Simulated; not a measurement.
## La2C (built on the sites of a database entry of Y2C): phonons and vibrational spectra

Symmetry: R-3m, No. 166, trigonal system. The conventional cell has a = 3.731 Å, b = 3.731 Å, c = 20.898 Å, α = 90.00°, β = 90.00°, γ = 120.00°. La has 3 C at 2.60 Å nearest. Nearest to C lie 6 La at 2.60 Å. Farther neighbours are not listed.

```
La C
1.0
     1.86568    1.07715    6.96600
    -1.86568    1.07715    6.96600
     0.00000   -2.15430    6.96600
La C
2 1
Direct
  0.26405 0.26405 0.26405
  0.73595 0.73595 0.73595
  0.00000 0.00000 0.00000
```

* method: DFT PBE, scalar-relativistic, plane waves, norm-conserving pseudopotentials
* program: unnamed code
* settings of one run: cutoff 1496.63 eV, 12×12×12 k-mesh, Methfessel-Paxton occupations, smearing width 0.15 eV
* cost: 1 run, 17 min in all on 8 threads of Arm Neoverse V2, shared host (the runs of this entry)
* notes: The structure was built from a prototype and need not be the compound’s stable phase. With no gap, or one that is small against the smearing, the frequencies hang on the k mesh and the smearing, most of all near Kohn anomalies. Spin-orbit coupling is left out, which can matter for the heavy elements here. The starting cell was built on a prototype and not taken from a measurement, so the phase need not exist. These are harmonic frequencies at zero temperature: anharmonic shifts, linewidths and thermal expansion are left out.
* space group (within 0.01 Å): R-3m
* volume per atom: 28.0 Å³
* electronic character: no gap on this mesh
* highest optical mode at the zone centre (no LO-TO term): 325 cm⁻¹
* lowest optical zone-centre mode: 86.1 cm⁻¹
* imaginary modes at Γ (the only wavevector solved): none

The structure is stable against zone-centre distortions, since no mode there is imaginary; other wavevectors were not solved, so zone-boundary instabilities are untested. The optical modes at Γ span 86 to 325 cm⁻¹.

[Logs are printed without paths, hosts, clocks, repeated set-up lines and the standing remarks that a program may print on its own settings, such as how far it seeks lower states.]

[Hosts, paths, dates, database ids (printed as entryN), source tags and the programs' standing remarks are cut or masked in the printed files.]
